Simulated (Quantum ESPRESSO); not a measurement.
## PtSe2 (Fm-3m): zone-centre phonons

Which modes does PtSe2 (Fm-3m) have at the zone centre?

Method: DFT LDA, scalar-relativistic, plane waves, GBRV ultrasoft pseudopotentials, in Quantum ESPRESSO 7.5.

The structure was built from a prototype and need not be the compound's stable phase.

### 1. Set-up

It takes space group Fm-3m (No. 225, cubic). The conventional cell has a = 6.196 Å, b = 6.196 Å, c = 6.196 Å, α = 90.00°, β = 90.00°, γ = 90.00°. Nearest to Pt lie 8 Se at 2.68 Å. Nearest to Se lie 4 Pt at 2.68 Å. Farther neighbours and most contacts between anions are not listed.

Structure file:

```cif
data_structure
_symmetry_space_group_name_H-M 'Fm-3m'
_symmetry_Int_Tables_number 225
_cell_length_a 6.1965
_cell_length_b 6.1965
_cell_length_c 6.1965
_cell_angle_alpha 90.000
_cell_angle_beta 90.000
_cell_angle_gamma 90.000
_cell_volume 237.92
loop_
_atom_site_label
_atom_site_type_symbol
_atom_site_symmetry_multiplicity
_atom_site_Wyckoff_symbol
_atom_site_fract_x
_atom_site_fract_y
_atom_site_fract_z
_atom_site_occupancy
Pt1 Pt 4 a 0.00000 0.00000 0.00000 1
Se1 Se 8 c 0.75000 0.25000 0.75000 1
```

### 2. A probe with smearing

Before anything dear is run, a loose run with smearing shows whether this is a metal and how far the cell is from rest.

The input, probe.in:

```
 &control
    calculation='scf',
    prefix='x',
    outdir='./tmp',
    pseudo_dir='./pseudo',
    tprnfor=.true.,
    tstress=.true.,
    verbosity='high',
 /
 &system
    ibrav=0,
    nat=3,
    ntyp=2,
    ecutwfc=40.0,
    ecutrho=240.0,
    occupations='smearing',
    smearing='gaussian',
    degauss=0.01,
 /
 &electrons
    conv_thr=1.0d-07,
    mixing_beta=0.7,
    electron_maxstep=100,
 /
ATOMIC_SPECIES
 Pt    195.0840  Pt.upf
 Se     78.9710  Se.upf
CELL_PARAMETERS angstrom
    -3.098230000    0.000000000    3.098230000
     0.000000000    3.098230000    3.098230000
    -3.098230000    3.098230000    0.000000000
ATOMIC_POSITIONS crystal
 Pt     0.000000000   0.000000000   0.000000000
 Se     0.750000000   0.750000000   0.750000000
 Se     0.250000000   0.250000000   0.250000000
K_POINTS automatic
 6 6 6 0 0 0
```

The run is started by

```console
OMP_NUM_THREADS=1 mpirun -n 4 pw.x -nk 4 -in probe.in > probe.out
```

The program printed:

```text
[banners, grids, parts of the stress and lines that vanish by symmetry left out]
Program PWSCF v.7.5
     Message from routine setup:
     using ibrav=0 with symmetry is DISCOURAGED, use correct ibrav instead
[...]
kinetic-energy cutoff     =      40.0000  Ry
     charge density cutoff     =     240.0000  Ry
     scf convergence threshold =      1.0E-07
[...]
Exchange-correlation= SLA  PZ   NOGX NOGC
                           (   1   1   0   0   0   0   0)
[...]
48 Sym. Ops., with inversion, found
[...]
(     0          1          0      )
                  (     0          0          1      )
[...]
(  0.0000000  1.0000000  0.0000000 )
                  ( -0.0000000 -0.0000000  1.0000000 )
[...]
(     1          0         -1      )
                  (     0          0         -1      )
[...]
(     0          1         -1      )
                  (     0          1          0      )
[...]
( -1.0000000  0.0000000  0.0000000 )
                  (  0.0000000  1.0000000 -0.0000000 )
[...]
number of k points=    16  Gaussian smearing, width (Ry)=  0.0100
[...]
End of self-consistent calculation
[...]
the Fermi energy is    11.8568 ev
!    total energy              =    -297.16955424 Ry
[...]
convergence has been achieved in   9 iterations
[...]
atom    1 type  1   force =    -0.00000000   -0.00000000    0.00000000
     atom    2 type  2   force =     0.00000000    0.00000000    0.00000000
     atom    3 type  2   force =    -0.00000000    0.00000000   -0.00000000
[...]
Total force =     0.000000     Total SCF correction =     0.000000
[...]
total   stress  (Ry/bohr**3)                   (kbar)     P=      -26.65
[...]
XML data file, charge density, pseudopotentials, collected wavefunctions

   JOB DONE.
```

It took 3.6 s on 4 MPI ranks of Arm Neoverse V2, shared host; 14 s of CPU time.

This step gave:

```
volume per atom   : 19.83 Å³
pressure          : -2.665 GPa
gap on the k-mesh : 0 eV
```

No gap opens on this mesh, so smearing is kept; the start stands at -2.7 GPa.

### 3. Relaxation

Frequencies change by per cents with a per cent of volume, so the structure is first brought to rest at this level of theory.

The input, relax.in:

```
 &control
    calculation='vc-relax',
    prefix='x',
    outdir='./tmp',
    pseudo_dir='./pseudo',
    tprnfor=.true.,
    tstress=.true.,
    forc_conv_thr=2.0d-05,
    etot_conv_thr=1.0d-07,
    nstep=40,
 /
 &system
    ibrav=0,
    nat=3,
    ntyp=2,
    ecutwfc=40.0,
    ecutrho=240.0,
    occupations='smearing',
    smearing='mv',
    degauss=0.02,
 /
 &electrons
    conv_thr=1.0d-11,
    mixing_beta=0.7,
    electron_maxstep=100,
 /
 &ions
 /
 &cell
    press_conv_thr=0.2,
 /
ATOMIC_SPECIES
 Pt    195.0840  Pt.upf
 Se     78.9710  Se.upf
CELL_PARAMETERS angstrom
    -3.098230000    0.000000000    3.098230000
     0.000000000    3.098230000    3.098230000
    -3.098230000    3.098230000    0.000000000
ATOMIC_POSITIONS crystal
 Pt     0.000000000   0.000000000   0.000000000
 Se     0.750000000   0.750000000   0.750000000
 Se     0.250000000   0.250000000   0.250000000
K_POINTS automatic
 8 8 8 0 0 0
```

The run is started by

```console
OMP_NUM_THREADS=1 mpirun -n 4 pw.x -nk 4 -in relax.in > relax.out
```

The program printed:

```text
[banners, grids, parts of the stress and lines that vanish by symmetry left out]
[banner, memory and clock lines left out]
Program PWSCF v.7.5

[...]
kinetic-energy cutoff     =      40.0000  Ry
     charge density cutoff     =     240.0000  Ry
     scf convergence threshold =      1.0E-11
[...]
energy convergence thresh.=      1.0E-07
     force convergence thresh. =      2.0E-05
     press convergence thresh. =      2.0E-01
     Exchange-correlation= SLA  PZ   NOGX NOGC
                           (   1   1   0   0   0   0   0)
[...]
48 Sym. Ops., with inversion, found
[...]
number of k points=    29  Marzari-Vanderbilt smearing, width (Ry)=  0.0200
[...]
End of self-consistent calculation
[...]
the Fermi energy is    11.8631 ev
!    total energy              =    -297.17056826 Ry
[...]
convergence has been achieved in  13 iterations
[...]
atom    1 type  1   force =     0.00000000   -0.00000000    0.00000000
     atom    2 type  2   force =     0.00000000    0.00000000    0.00000000
     atom    3 type  2   force =    -0.00000000    0.00000000   -0.00000000
     Total force =     0.000000     Total SCF correction =     0.000000
[...]
total   stress  (Ry/bohr**3)                   (kbar)     P=      -27.12
[...]
number of bfgs steps    =   0
[...]
CELL_PARAMETERS (angstrom)
[...]
ATOMIC_POSITIONS (crystal)
Pt              -0.0000000000        0.0000000000       -0.0000000000
Se               0.7500000000        0.7500000000        0.7500000000
Se               0.2500000000        0.2500000000        0.2500000000
[...]
New effective cutoffs (rho, wfc):  241.77   40.37
[...]
End of self-consistent calculation
[...]
the Fermi energy is    12.1371 ev
!    total energy              =    -297.17126218 Ry
[...]
convergence has been achieved in   8 iterations
[...]
atom    1 type  1   force =     0.00000000    0.00000000   -0.00000000
     atom    2 type  2   force =     0.00000000    0.00000000    0.00000000
     atom    3 type  2   force =     0.00000000    0.00000000    0.00000000
     Total force =     0.000000     Total SCF correction =     0.000000
[...]
total   stress  (Ry/bohr**3)                   (kbar)     P=       -9.85
[...]
number of bfgs steps    =   1
[...]
CELL_PARAMETERS (angstrom)
[...]
ATOMIC_POSITIONS (crystal)
Pt              -0.0000000000        0.0000000000        0.0000000000
[...]
New effective cutoffs (rho, wfc):  243.04   40.58
[...]
End of self-consistent calculation
[...]
the Fermi energy is    12.2929 ev
!    total energy              =    -297.17135842 Ry
[...]
convergence has been achieved in   9 iterations
[...]
atom    1 type  1   force =     0.00000000    0.00000000    0.00000000
     atom    2 type  2   force =    -0.00000000   -0.00000000    0.00000000
     atom    3 type  2   force =     0.00000000    0.00000000    0.00000000
     Total force =     0.000000     Total SCF correction =     0.000000
[...]
total   stress  (Ry/bohr**3)                   (kbar)     P=        0.43
[...]
number of bfgs steps    =   2
[...]
CELL_PARAMETERS (angstrom)
[...]
ATOMIC_POSITIONS (crystal)
[...]
New effective cutoffs (rho, wfc):  242.99   40.57
[...]
End of self-consistent calculation
[...]
the Fermi energy is    12.2865 ev
!    total energy              =    -297.17135860 Ry
[...]
convergence has been achieved in   6 iterations
[...]
atom    1 type  1   force =     0.00000000    0.00000000    0.00000000
     atom    2 type  2   force =    -0.00000000   -0.00000000   -0.00000000
     atom    3 type  2   force =     0.00000000    0.00000000    0.00000000
     Total force =     0.000000     Total SCF correction =     0.000000
[...]
total   stress  (Ry/bohr**3)                   (kbar)     P=       -0.01
[...]
number of bfgs steps    =   3
[...]
small trust_radius: resetting bfgs history
[...]
CELL_PARAMETERS (angstrom)
[...]
ATOMIC_POSITIONS (crystal)
[...]
New effective cutoffs (rho, wfc):  242.99   40.57
[...]
End of self-consistent calculation
[...]
the Fermi energy is    12.2866 ev
!    total energy              =    -297.17135860 Ry
[...]
convergence has been achieved in   4 iterations
[...]
atom    1 type  1   force =    -0.00000000   -0.00000000   -0.00000000
     atom    2 type  2   force =    -0.00000000   -0.00000000   -0.00000000
     atom    3 type  2   force =     0.00000000    0.00000000    0.00000000
     Total force =     0.000000     Total SCF correction =     0.000000
[...]
total   stress  (Ry/bohr**3)                   (kbar)     P=       -0.00
[...]
bfgs converged in   5 scf cycles and   4 bfgs steps
[...]
End of BFGS Geometry Optimization
     Final enthalpy           =    -297.1713586023 Ry
     File ./tmp/x.bfgs deleted, as requested
[...]
CELL_PARAMETERS (angstrom)
[...]
ATOMIC_POSITIONS (crystal)
[...]
Se               0.7500000000        0.7500000000        0.7500000000
Se               0.2500000000        0.2500000000        0.2500000000
[...]
Final scf calculation at the relaxed structure.
[...]
kinetic-energy cutoff     =      40.0000  Ry
     charge density cutoff     =     240.0000  Ry
     scf convergence threshold =      1.0E-13
[...]
press convergence thresh. =      2.0E-01
     Exchange-correlation= SLA  PZ   NOGX NOGC
                           (   1   1   0   0   0   0   0)
[...]
48 Sym. Ops., with inversion, found
[...]
number of k points=    29  Marzari-Vanderbilt smearing, width (Ry)=  0.0200
[...]
c_bands:  1 eigenvalues not converged
[...]
End of self-consistent calculation
[...]
the Fermi energy is    12.2866 ev
!    total energy              =    -297.17118365 Ry
[...]
convergence has been achieved in  14 iterations
[...]
atom    1 type  1   force =     0.00000000    0.00000000    0.00000000
     atom    2 type  2   force =     0.00000000    0.00000000   -0.00000000
     atom    3 type  2   force =     0.00000000    0.00000000    0.00000000
     Total force =     0.000000     Total SCF correction =     0.000000
[...]
total   stress  (Ry/bohr**3)                   (kbar)     P=       -0.03
[...]
XML data file, charge density, pseudopotentials, collected wavefunctions
```

Elapsed: 30 s, on 4 MPI ranks; 2 min of CPU time.

Step by step:

```csv
step,energy less that of the first step (eV),largest force (eV/Å),pressure (GPa),volume (Å³)
1,0.0000,0.0000,-2.71,59.48
2,-0.0094,0.0000,-0.98,58.66
3,-0.0108,0.0000,0.04,58.20
4,-0.0108,0.0000,0.00,58.22
5,-0.0108,0.0000,0.00,58.22
6,-0.0084,0.0000,0.00,58.22
```

```csv
"conventional cell, symmetrised",before,after,change
a (Å),6.196,6.153,-0.7 %
b (Å),6.196,6.153,-0.7 %
c (Å),6.196,6.153,-0.7 %
volume (Å³/atom),19.83,19.41,-2.1 %
```

Final coordinates:

```xyz
3
Lattice="-3.0763 0.0000 3.0763 0.0000 3.0763 3.0763 -3.0763 3.0763 0.0000" Properties=species:S:1:pos:R:3 pbc="T T T"
Pt    0.0000    0.0000    0.0000
Se   -4.6144    4.6144    4.6144
Se   -1.5381    1.5381    1.5381
```

The last row of the table of steps is pw.x's closing run on a basis chosen anew for the final cell, so its energy can jump.

Numbers from this step:

```
volume per atom : 19.41 Å³
pressure        : -0.003000 GPa
```

The volume changes by -2.1 % from the cell with which this run began.

### 4. Ground state

The response is built on this ground state, so it is converged far tighter than an energy would need. Smearing stays on, as the first look found no gap above 0.3 eV.

The input, scf.in:

```
 &control
    calculation='scf',
    prefix='x',
    outdir='./tmp',
    pseudo_dir='./pseudo',
    tprnfor=.true.,
    tstress=.true.,
 /
 &system
    ibrav=0,
    nat=3,
    ntyp=2,
    ecutwfc=40.0,
    ecutrho=240.0,
    occupations='smearing',
    smearing='mv',
    degauss=0.02,
 /
 &electrons
    conv_thr=1.0d-12,
    mixing_beta=0.7,
    electron_maxstep=100,
 /
ATOMIC_SPECIES
 Pt    195.0840  Pt.upf
 Se     78.9710  Se.upf
CELL_PARAMETERS angstrom
    -3.076254972    0.000000000    3.076254972
     0.000000000    3.076254972    3.076254972
    -3.076254972    3.076254972    0.000000000
ATOMIC_POSITIONS crystal
 Pt     0.000000000   0.000000000   0.000000000
 Se     0.750000000   0.750000000   0.750000000
 Se     0.250000000   0.250000000   0.250000000
K_POINTS automatic
 8 8 8 0 0 0
```

The run is started by

```console
OMP_NUM_THREADS=1 mpirun -n 4 pw.x -nk 4 -in scf.in > scf.out
```

The program printed:

```text
[banners, grids, parts of the stress and lines that vanish by symmetry left out]
[banner, memory and clock lines left out]
Program PWSCF v.7.5

[...]
kinetic-energy cutoff     =      40.0000  Ry
     charge density cutoff     =     240.0000  Ry
     scf convergence threshold =      1.0E-12
[...]
Exchange-correlation= SLA  PZ   NOGX NOGC
                           (   1   1   0   0   0   0   0)
[...]
48 Sym. Ops., with inversion, found
[...]
number of k points=    29  Marzari-Vanderbilt smearing, width (Ry)=  0.0200
[...]
End of self-consistent calculation
[...]
the Fermi energy is    12.2866 ev
!    total energy              =    -297.17118365 Ry
[...]
convergence has been achieved in  13 iterations
[...]
atom    1 type  1   force =     0.00000000   -0.00000000    0.00000000
     atom    2 type  2   force =    -0.00000000   -0.00000000   -0.00000000
     atom    3 type  2   force =     0.00000000    0.00000000   -0.00000000
     Total force =     0.000000     Total SCF correction =     0.000000
[...]
total   stress  (Ry/bohr**3)                   (kbar)     P=       -0.03
[...]
XML data file, charge density, pseudopotentials, collected wavefunctions
```

The job ended after 7.8 s (4 MPI ranks; 31 s of CPU time).

The cell stands at -0.0030 GPa, close enough for phonons.

(Continued in part 2 of 2.)

[Host names and launcher messages were left out of these logs when they were recorded.]

[Logs are printed without paths, hosts, clocks, repeated set-up lines and the standing remarks that a program may print on its own settings, such as how far it seeks lower states.]

[Hosts, paths, dates, database ids (printed as entryN), source tags and the programs' standing remarks are cut or masked in the printed files.]
